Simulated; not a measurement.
# Simulated STM of Cr monolayer on Mo(110), started antiferromagnetic

Wanted: filled- and empty-state images of Cr monolayer on Mo(110), started antiferromagnetic.

Program: an electronic-structure code. Level of theory: plane-wave DFT, PBE, built-in PAW, in the first sound run; inputs show where later runs differ. Results are calculated unless marked as measured.

Most raw output is cut from this account.

## Step 1: The starting structure

The cell holds 10 atoms: 8 Mo and 2 Cr. Cell: a = 4.455 Å, b = 3.150 Å, c = 25.779 Å, α = 90.0°, β = 90.0°, γ = 90.0°. Vacuum lies along c.

## Step 2: Relaxation

The structure is relaxed first, because levels and dipoles at a surface follow the positions of the outer atoms.

input.yaml reads:

```yaml
crystal:
  lattice:
    - [4.4547727215, 0.0, 0.0]
    - [0.0, 3.15, 0.0]
    - [0.0, 0.0, 25.7793735128]
  atoms:
    - { symbol: Mo, position: [0.0, 0.0, 0.3297209684] }
    - { symbol: Mo, position: [0.5, 0.5, 0.3297209684] }
    - { symbol: Mo, position: [0.0, 0.5, 0.4161228494] }
    - { symbol: Mo, position: [0.5, 0.0, 0.4161228494] }
    - { symbol: Mo, position: [0.0, 0.0, 0.5025247303] }
    - { symbol: Mo, position: [0.5, 0.5, 0.5025247303] }
    - { symbol: Mo, position: [0.0, 0.5, 0.5889266112] }
    - { symbol: Mo, position: [0.5, 0.0, 0.5889266112] }
    - { symbol: Cr, position: [0.0, 0.0, 0.6702790316], spin: 3.0 }
    - { symbol: Cr, position: [0.5, 0.5, 0.6702790316], spin: -3.0 }
magnetization:
  spin_polarized: true
kpoints:
  mp_grid: { grid: [6, 9, 1] }
hamiltonian:
  xc: pbe
scf:
  occupations: { method: fermi_dirac, width: 0.1 }
  convergence: { dr2_threshold: 1.0e-08 }
efield:
  axis: 3
  dipole_correction: true
  ramp_position: 0.97
  ramp_width: 0.06
relax:
  f_tol: 0.015
  max_steps: 90
  constraints: [{ sites: [0, 1, 2, 3] }]
output:
  write_potential: true
  write_density: true
  volumetric_format: npy
```

Started as:

```bash
> dft run input.yaml --threads 4 --pin off --max-ram 12288MiB --backend cpu --events-out ev --progress --plain --runs-dir out
```

The job ended after 1.7 min (4 threads of AMD EPYC 9R14 (Zen 4), shared host; peak memory 1.6 GiB; 6.4 min of CPU time).

Relaxation path:

```
step  energy less that of the first step (eV)  largest force component (eV/Å)
   1                                   0.0000                          0.1543
   2                                  -0.0026                          0.1259
   3                                  -0.0067                          0.0154
   4                                  -0.0067                          0.0026
```

Forces are held to the 4 operations that the run works with; a distortion that breaks them can't arise in this run.

The atoms that moved most (Å):

```
atom     dx     dy      dz  length
 Mo7  0.000  0.000   0.024   0.024
 Mo8  0.000  0.000   0.024   0.024
 Mo5  0.000  0.000   0.018   0.018
 Mo6  0.000  0.000   0.018   0.018
Cr10  0.000  0.000  -0.010   0.010
 Cr9  0.000  0.000  -0.010   0.010
```

This step gave:

| Item | Value |
| --- | --- |
| energy at zero smearing | -46398.2161 eV |
| work function, upper face | 4.344 eV |
| work function, lower face | 4.680 eV |
| dipole along the normal | 0.02600 e·Å |
| step between the vacuum levels | -0.3352 eV |

Site moment by atom:

```csv
atom,site moment (μB)
Mo1,0.05
Mo2,-0.05
Mo3,-0.02
Mo4,0.02
Mo5,0.09
Mo6,-0.09
Mo7,-0.30
Mo8,0.30
Cr9,2.57
Cr10,-2.57
```

The relaxation took 4 steps and lowered the energy by 0.0067 eV; the largest force on the free atoms ends at 0.0026 eV/Å.

The work function of the upper face is 4.34 eV.

## Step 3: Images and spectra

This step: plane-wave DFT, PBE, built-in PAW; Tersoff-Hamann images.

In the Tersoff-Hamann model the current follows the density of the states between the Fermi level and the bias, at the tip's place. That density is a faint tail, so the mesh is dense, empty bands are added and converged tightly, and narrow windows give the spectrum.

input.yaml reads:

```yaml
crystal:
  lattice:
    - [4.4547727215, 0.0, 0.0]
    - [0.0, 3.15, 0.0]
    - [0.0, 0.0, 25.7793735128]
  atoms:
    - { symbol: Mo, position: [0.0, 0.0, 0.3297209684] }
    - { symbol: Mo, position: [0.5, 0.5, 0.3297209684] }
    - { symbol: Mo, position: [0.0, 0.5, 0.4161228494] }
    - { symbol: Mo, position: [0.5, 0.0, 0.4161228494] }
    - { symbol: Mo, position: [0.0, 0.0, 0.5032176356] }
    - { symbol: Mo, position: [0.5, 0.5, 0.503217626] }
    - { symbol: Mo, position: [0.0, 0.5, 0.5898519165] }
    - { symbol: Mo, position: [0.5, 0.0, 0.5898518994] }
    - { symbol: Cr, position: [0.0, 0.0, 0.6698934473], spin: 3.0 }
    - { symbol: Cr, position: [0.5, 0.5, 0.6698934357], spin: -3.0 }
magnetization:
  spin_polarized: true
kpoints:
  mp_grid: { grid: [14, 20, 1] }
hamiltonian:
  xc: pbe
scf:
  occupations: { method: fermi_dirac, width: 0.05 }
  convergence: { dr2_threshold: 1.0e-09 }
  n_extra_bands: 22
efield:
  axis: 3
  dipole_correction: true
  ramp_position: 0.97
  ramp_width: 0.06
output:
  band_densities:
    - { e_range: [-0.2, 0] }
    - { e_range: [-0.7, 0] }
    - { e_range: [-1.5, 0] }
    - { e_range: [0, 0.2] }
    - { e_range: [0, 0.7] }
    - { e_range: [0, 1.5] }
    - { e_range: [-2.0, -1.8] }
    - { e_range: [-1.8, -1.6] }
    - { e_range: [-1.6, -1.4] }
    - { e_range: [-1.4, -1.2] }
    - { e_range: [-1.2, -1.0] }
    - { e_range: [-1.0, -0.8] }
    - { e_range: [-0.8, -0.6] }
    - { e_range: [-0.6, -0.4] }
    - { e_range: [-0.4, -0.2] }
    - { e_range: [0.2, 0.4] }
    - { e_range: [0.4, 0.6] }
    - { e_range: [0.6, 0.8] }
    - { e_range: [0.8, 1.0] }
    - { e_range: [1.0, 1.2] }
    - { e_range: [1.2, 1.4] }
    - { e_range: [1.4, 1.6] }
    - { e_range: [1.6, 1.8] }
    - { e_range: [1.8, 2.0] }
  band_residual_tolerance: 0.0001
  dos: { projected: true, e_range: [-5, 4] }
  write_potential: true
  write_density: true
  volumetric_format: npy
```

The job ended after 5 min (4 threads; peak memory 5.4 GiB).

This step gave:

```
energy at zero smearing        : -46398.2310 eV
work function, upper face      : 4.317 eV
work function, lower face      : 4.620 eV
dipole along the normal        : 0.02348 e·Å
decay constant at -0.2 V       : 1.109 Å⁻¹
decay constant at -0.7 V       : 1.132 Å⁻¹
decay constant at -1.5 V       : 1.157 Å⁻¹
decay constant at +0.2 V       : 1.064 Å⁻¹
decay constant at +0.7 V       : 1.049 Å⁻¹
decay constant at +1.5 V       : 0.9893 Å⁻¹
step between the vacuum levels : -0.3027 eV
```

Tip height over the top atom over a1 and a2. Constant current at the density 5.025e-04 e/Å^3, sample bias +0.2 V.

Ten even steps from '_' (2.971 Å) to '@' (3.021 Å):
```
@@@@@@@@@@%%##**++==--::..__________..::--==++**##%%@@@@@@@@
@@@@@@@@%%%%##**++++----....______....----++++**##%%%%@@@@@@
%%%%%%%%%%####**++++==--::::......::::--==++++**####%%%%%%%%
############****++++====----::::::----====++++****##########
******************++++++==============++++++****************
++++++++++++********++++++++++++++++++++++********++++++++++
========++++++**********************************++++++======
::::----====++++****######################****++++====----::
....::::--==++++**####%%%%%%%%%%%%%%%%%%####**++++==--::::..
____....----++++**##%%%%@@@@@@@@@@@@@@%%%%##**++++----....__
______..::--==++**##%%@@@@@@@@@@@@@@@@@@%%##**++==--::..____
______..::--==++**##%%@@@@@@@@@@@@@@@@@@%%##**++==--::..____
______..::--==++**##%%@@@@@@@@@@@@@@@@@@%%##**++==--::..____
____....----++++**##%%%%@@@@@@@@@@@@@@%%%%##**++++----....__
....::::--==++++**####%%%%%%%%%%%%%%%%%%####**++++==--::::..
::::----====++++****######################****++++====----::
========++++++**********************************++++++======
++++++++++++********++++++++++++++++++++++********++++++++++
******************++++++==============++++++****************
############****++++====----::::::----====++++****##########
%%%%%%%%%%####**++++==--::::......::::--==++++**####%%%%%%%%
@@@@@@@@%%%%##**++++----....______....----++++**##%%%%@@@@@@
@@@@@@@@@@%%##**++==--::..__________..::--==++**##%%@@@@@@@@
@@@@@@@@@@%%##**++==--::..__________..::--==++**##%%@@@@@@@@
```
Columns: a1 from 0 to 0.967; rows upwards: a2 from 0 to 0.958.

Tip height over the top atom over a1 and a2. Constant current at the density 5.025e-04 e/Å^3, sample bias +0.2 V, tip polarisation 0.4 along the up spin.

Values in Å, 12 rows by 16 columns, each cell a mean:
```
3.10 3.09 3.07 3.05 3.01 2.98 2.94 2.92 2.92 2.93 2.96 3.00 3.03 3.06 3.08 3.10
3.09 3.08 3.06 3.04 3.01 2.97 2.94 2.92 2.92 2.93 2.96 2.99 3.02 3.05 3.07 3.08
3.07 3.06 3.05 3.03 3.00 2.97 2.94 2.92 2.92 2.93 2.95 2.98 3.01 3.04 3.06 3.07
3.05 3.04 3.03 3.01 2.99 2.96 2.94 2.92 2.92 2.93 2.95 2.97 3.00 3.02 3.04 3.05
3.03 3.03 3.02 3.00 2.98 2.96 2.93 2.92 2.92 2.93 2.94 2.97 2.99 3.01 3.02 3.03
3.02 3.02 3.01 2.99 2.97 2.95 2.93 2.92 2.92 2.92 2.94 2.96 2.98 3.00 3.01 3.02
3.03 3.02 3.01 3.00 2.98 2.95 2.93 2.92 2.92 2.92 2.94 2.96 2.99 3.00 3.02 3.02
3.04 3.03 3.02 3.00 2.98 2.96 2.94 2.92 2.92 2.93 2.95 2.97 2.99 3.01 3.03 3.04
3.06 3.05 3.04 3.02 2.99 2.96 2.94 2.92 2.92 2.93 2.95 2.98 3.01 3.03 3.05 3.06
3.08 3.07 3.06 3.03 3.00 2.97 2.94 2.92 2.92 2.93 2.95 2.99 3.02 3.04 3.06 3.08
3.09 3.09 3.07 3.04 3.01 2.98 2.94 2.92 2.92 2.93 2.96 2.99 3.03 3.06 3.08 3.09
3.10 3.09 3.08 3.05 3.02 2.98 2.94 2.92 2.92 2.93 2.96 3.00 3.03 3.06 3.08 3.10
```
Columns: a1 from 0 to 0.967; rows upwards: a2 from 0 to 0.958.

Tip height over the top atom over a1 and a2. Constant current at the density 3.161e-05 e/Å^3, sample bias +1.5 V, tip polarisation 0.4 along the up spin.

Ten even steps from '0' (4.973 Å) to '9' (5.023 Å):
```
999998766543322222334566789999
999988766543322222334566788999
999988765543221112234556788999
999988765443221112234456788999
999887765433211111233456778899
999887655432211111223455678899
988877654432110001123445677888
888877654332110001123345677888
888776654321100000112345667788
888776554321100000112345567788
888776544321000000012344567788
887776544321000000012344567778
888776544321000000012344567788
888776554321100000112345567788
888776654321100000112345667788
888877654332110001123345677888
988877654432110001123445677888
999887655432211111223455678899
999887765433211111233456778899
999988765443221112234456788999
999988765543221112234556788999
999988766543322222334566788999
999998766543322222334566789999
999998766543322222334566789999
```
Columns: a1 from 0 to 0.967; rows upwards: a2 from 0 to 0.958.

Tip height over the top atom over a1 and a2. Constant current at the density 3.180e-06 e/Å^3, sample bias -0.2 V, tip polarisation 0.4 along the up spin.

Values in Å, 12 rows by 16 columns, each cell a mean:
```
5.05 5.04 5.03 5.02 5.00 4.98 4.97 4.96 4.96 4.96 4.97 4.99 5.01 5.03 5.04 5.05
5.05 5.04 5.03 5.02 5.00 4.98 4.97 4.96 4.95 4.96 4.97 4.99 5.01 5.02 5.04 5.04
5.04 5.04 5.03 5.01 5.00 4.98 4.96 4.95 4.95 4.96 4.97 4.99 5.01 5.02 5.03 5.04
5.04 5.04 5.03 5.01 4.99 4.98 4.96 4.95 4.95 4.95 4.97 4.98 5.00 5.02 5.03 5.04
5.04 5.03 5.02 5.01 4.99 4.97 4.96 4.95 4.95 4.95 4.97 4.98 5.00 5.02 5.03 5.04
5.04 5.03 5.02 5.01 4.99 4.97 4.96 4.95 4.94 4.95 4.96 4.98 5.00 5.02 5.03 5.04
5.04 5.03 5.02 5.01 4.99 4.97 4.96 4.95 4.94 4.95 4.96 4.98 5.00 5.02 5.03 5.04
5.04 5.04 5.02 5.01 4.99 4.98 4.96 4.95 4.95 4.95 4.97 4.98 5.00 5.02 5.03 5.04
5.04 5.04 5.03 5.01 5.00 4.98 4.96 4.95 4.95 4.96 4.97 4.99 5.00 5.02 5.03 5.04
5.05 5.04 5.03 5.02 5.00 4.98 4.96 4.95 4.95 4.96 4.97 4.99 5.01 5.02 5.04 5.04
5.05 5.04 5.03 5.02 5.00 4.98 4.97 4.96 4.95 4.96 4.97 4.99 5.01 5.02 5.04 5.05
5.05 5.04 5.03 5.02 5.00 4.98 4.97 4.96 4.96 4.96 4.97 4.99 5.01 5.03 5.04 5.05
```
Columns: a1 from 0 to 0.967; rows upwards: a2 from 0 to 0.958.

Density over a1 and a2. Constant height 5 Å over the top atom, sample bias +0.7 V.

Values in units of 1e-5 e/Å³, 12 rows by 16 columns, each cell a mean:
```
1.5 1.5 1.5 1.5 1.5 1.5 1.5 1.5 1.5 1.5 1.5 1.5 1.5 1.5 1.5 1.5
1.5 1.5 1.5 1.5 1.5 1.5 1.5 1.5 1.5 1.5 1.5 1.5 1.5 1.5 1.5 1.5
1.5 1.5 1.5 1.5 1.5 1.5 1.5 1.5 1.5 1.5 1.5 1.5 1.5 1.5 1.5 1.5
1.5 1.5 1.5 1.5 1.5 1.5 1.5 1.5 1.5 1.5 1.5 1.5 1.5 1.5 1.5 1.5
1.5 1.5 1.5 1.5 1.5 1.5 1.5 1.5 1.5 1.5 1.5 1.5 1.5 1.5 1.5 1.5
1.5 1.5 1.5 1.5 1.5 1.5 1.5 1.5 1.5 1.5 1.5 1.5 1.5 1.5 1.5 1.5
1.5 1.5 1.5 1.5 1.5 1.5 1.5 1.5 1.5 1.5 1.5 1.5 1.5 1.5 1.5 1.5
1.5 1.5 1.5 1.5 1.5 1.5 1.5 1.5 1.5 1.5 1.5 1.5 1.5 1.5 1.5 1.5
1.5 1.5 1.5 1.5 1.5 1.5 1.5 1.5 1.5 1.5 1.5 1.5 1.5 1.5 1.5 1.5
1.5 1.5 1.5 1.5 1.5 1.5 1.5 1.5 1.5 1.5 1.5 1.5 1.5 1.5 1.5 1.5
1.5 1.5 1.5 1.5 1.5 1.5 1.5 1.5 1.5 1.5 1.5 1.5 1.5 1.5 1.5 1.5
1.5 1.5 1.5 1.5 1.5 1.5 1.5 1.5 1.5 1.5 1.5 1.5 1.5 1.5 1.5 1.5
```
Columns: a1 from 0 to 0.967; rows upwards: a2 from 0 to 0.958.

The local density of states 4 A over the top atom by energy, zero at the Fermi level; values in e/(Å³ eV):

| energy (eV) | mean over the cell | over the first top atom | over the second top atom | over Cr (atom 9) | over Mo (atom 7) |
| --- | --- | --- | --- | --- | --- |
| -1.90 | 8.4e-6 | 7.9e-6 | 7.9e-6 | 7.9e-6 | 8.7e-6 |
| -1.70 | 1.0e-5 | 1.0e-5 | 1.0e-5 | 1.0e-5 | 1.1e-5 |
| -1.50 | 2.1e-5 | 2.0e-5 | 2.0e-5 | 2.0e-5 | 2.2e-5 |
| -1.30 | 2.9e-5 | 2.7e-5 | 2.7e-5 | 2.7e-5 | 3.1e-5 |
| -1.10 | 5.5e-5 | 5.4e-5 | 5.4e-5 | 5.4e-5 | 5.7e-5 |
| -0.90 | 5.8e-5 | 5.6e-5 | 5.6e-5 | 5.6e-5 | 6.0e-5 |
| -0.70 | 4.9e-5 | 4.8e-5 | 4.8e-5 | 4.8e-5 | 5.0e-5 |
| -0.50 | 6.2e-5 | 6.1e-5 | 6.1e-5 | 6.1e-5 | 6.3e-5 |
| -0.30 | 1.0e-4 | 9.9e-5 | 9.9e-5 | 9.9e-5 | 1.0e-4 |
| -0.10 | 1.5e-4 | 1.5e-4 | 1.5e-4 | 1.5e-4 | 1.5e-4 |
| 0.10 | 3.1e-4 | 3.2e-4 | 3.2e-4 | 3.2e-4 | 3.1e-4 |
| 0.30 | 2.4e-4 | 2.4e-4 | 2.4e-4 | 2.4e-4 | 2.3e-4 |
| 0.50 | 7.6e-5 | 7.8e-5 | 7.8e-5 | 7.8e-5 | 7.4e-5 |
| 0.70 | 1.1e-4 | 1.0e-4 | 1.0e-4 | 1.0e-4 | 1.1e-4 |
| 0.90 | 9.8e-5 | 9.6e-5 | 9.6e-5 | 9.6e-5 | 9.9e-5 |
| 1.10 | 1.1e-4 | 1.1e-4 | 1.1e-4 | 1.1e-4 | 1.2e-4 |
| 1.30 | 1.5e-4 | 1.5e-4 | 1.5e-4 | 1.5e-4 | 1.5e-4 |
| 1.50 | 2.1e-4 | 2.1e-4 | 2.1e-4 | 2.1e-4 | 2.0e-4 |
| 1.70 | 3.0e-4 | 3.1e-4 | 3.1e-4 | 3.1e-4 | 3.0e-4 |
| 1.90 | 4.0e-4 | 4.1e-4 | 4.1e-4 | 4.1e-4 | 3.9e-4 |

The spin polarisation of the vacuum states at 4 A by energy, zero at the Fermi level:

| energy (eV) | mean over the cell | over the first top atom | over the second top atom | over Cr (atom 9) | over Mo (atom 7) |
| --- | --- | --- | --- | --- | --- |
| -1.90 | 1.5e-6 | -0.272 | 0.272 | -0.272 | -0.230 |
| -1.70 | 1.5e-6 | 0.0854 | -0.0854 | 0.0854 | 0.0948 |
| -1.50 | 1.4e-6 | 0.0625 | -0.0625 | 0.0625 | 0.187 |
| -1.30 | -3.0e-7 | -0.0474 | 0.0474 | -0.0474 | 0.220 |
| -1.10 | 1.3e-6 | 0.143 | -0.143 | 0.143 | 0.185 |
| -0.90 | -6.9e-7 | -0.0712 | 0.0712 | -0.0712 | -0.108 |
| -0.70 | 2.7e-7 | -0.0764 | 0.0764 | -0.0764 | -0.119 |
| -0.50 | 1.2e-6 | 0.0503 | -0.0503 | 0.0503 | -0.0460 |
| -0.30 | 1.1e-6 | 0.332 | -0.332 | 0.332 | 0.219 |
| -0.10 | 1.1e-6 | 0.401 | -0.401 | 0.401 | 0.284 |
| 0.10 | -1.5e-7 | 0.309 | -0.309 | 0.309 | 0.202 |
| 0.30 | -7.5e-8 | 0.288 | -0.288 | 0.288 | 0.212 |
| 0.50 | 1.5e-7 | 0.429 | -0.429 | 0.429 | 0.324 |
| 0.70 | 2.3e-7 | 0.224 | -0.224 | 0.224 | 0.146 |
| 0.90 | 7.5e-7 | 0.135 | -0.135 | 0.135 | 0.0381 |
| 1.10 | 6.7e-7 | 0.0552 | -0.0552 | 0.0552 | -0.0260 |
| 1.30 | 9.6e-8 | 0.125 | -0.125 | 0.125 | -0.106 |
| 1.50 | -2.2e-7 | -0.117 | 0.117 | -0.117 | -0.202 |
| 1.70 | -2.8e-7 | -0.233 | 0.233 | -0.233 | -0.248 |
| 1.90 | 1.7e-7 | -0.323 | 0.323 | -0.323 | -0.277 |

States from -1.5 to 0 eV. Planar mean of the window's density against height over the top atom:

```
height over the top atom (Å)  planar mean of the window's density (e/Å³)
                        1.50                                      0.0248
                        1.75                                      0.0152
                        2.00                                     0.00903
                        2.25                                     0.00530
                        2.50                                     0.00307
                        2.75                                     0.00177
                        3.00                                     0.00101
                        3.25                                      5.8e-4
                        3.50                                      3.3e-4
                        3.75                                      1.8e-4
                        4.00                                      1.0e-4
                        4.25                                      5.8e-5
                        4.50                                      3.2e-5
                        4.75                                      1.8e-5
                        5.00                                      9.9e-6
                        5.25                                      5.5e-6
                        5.50                                      3.0e-6
                        5.75                                      1.7e-6
                        6.00                                      9.2e-7
                        6.25                                      5.1e-7
                        6.50                                      2.8e-7
                        6.75                                      1.5e-7
                        7.00                                      8.5e-8
```

Projected DOS per atom over height of the atomic layer and energy from the Fermi level. Layers: Mo2 Mo2 Mo2 Mo2 Cr2 from below.

Ten even steps from '_' (0.18 states/eV) to '@' (2.89 states/eV), each cell a mean:
```
------==--
==++****##
**++==++##
++++====**
======--**
====----==
==::--::--
==::..::==
--......--
--__....--
--....::**
++::::--@@
++--==--++
----====++
==----====
**++==++--
--++++==__
..----==..
==++--++..
::++==++..
__--==::__
__--==::__
```
Columns: height of the atomic layer (Å) from 8.5 to 17.3; rows upwards: energy from the Fermi level (eV) from -4.97 to 2.8.

Spin density in the ca plane at fractional y = 0.000, with atoms of Mo and Cr within 0.2 Å of it.

Ten even steps from '0' (0.0 e/Å³) to '9' (3.3 e/Å³), each cell a mean:
```
00000000000000000000000157300000000000000000
00000000000000000000000011100000000000000000
00000000000000000000000000000000000000000000
00000000000000000000000000000000000000000000
00000000000000000000000000000000000000000000
00000000000000000000000000000000000000000000
00000000000000000000000000000000000000000000
00000000000000000000000000000000000000000000
00000000000000000000000000000000000000000000
00000000000000000000000000000000000000000000
00000000000000000000000133200000000000000000
00000000000000000000000279400000000000000000
```
Columns run along c (16.0 Å, from fractional 0.32 to 0.94 of the cell), rows up along a (4.5 Å). Atoms in or near the plane, at fractional coordinates: Mo at (0.33, 0.00), Mo at (0.42, 0.50), Mo at (0.50, 0.00), Mo at (0.59, 0.50), Cr at (0.67, 0.00).

Band density in the ca plane at fractional y = 0.000, with atoms of Mo and Cr within 0.2 Å of it.

Ten steps, logarithmic in the rise over the least value, from '0' (0.00 Å⁻³) to '9' (0.21 Å⁻³), each cell a mean:
```
66652111122455432222113689754211000000000000
55532111111244322112222455553211000000000000
33221122211123221122222223443211000000000000
33222233321112111234322222333210000000000000
33222344431111111355432222222210000000000000
32223455542111112455543222222210000000000000
32223455532111112455543222222210000000000000
33222344321111111244432222332210000000000000
33222222211122211123322223333211000000000000
44321111111234321122222233443211000000000000
56642111112345432112212577654211000000000000
66653101123455542222113799854211000000000000
```
Columns run along c (16.0 Å, from fractional 0.32 to 0.94 of the cell), rows up along a (4.5 Å). Atoms in or near the plane, at fractional coordinates: Mo at (0.33, 0.00), Mo at (0.42, 0.50), Mo at (0.50, 0.00), Mo at (0.59, 0.50), Cr at (0.67, 0.00).

[end of part 1 of 3]

[Logs are printed without paths, hosts, clocks, repeated set-up lines and the standing remarks that a program may print on its own settings, such as how far it seeks lower states.]

[Hosts, paths, dates, database ids (printed as entryN), source tags and the programs' standing remarks are cut or masked in the printed files.]
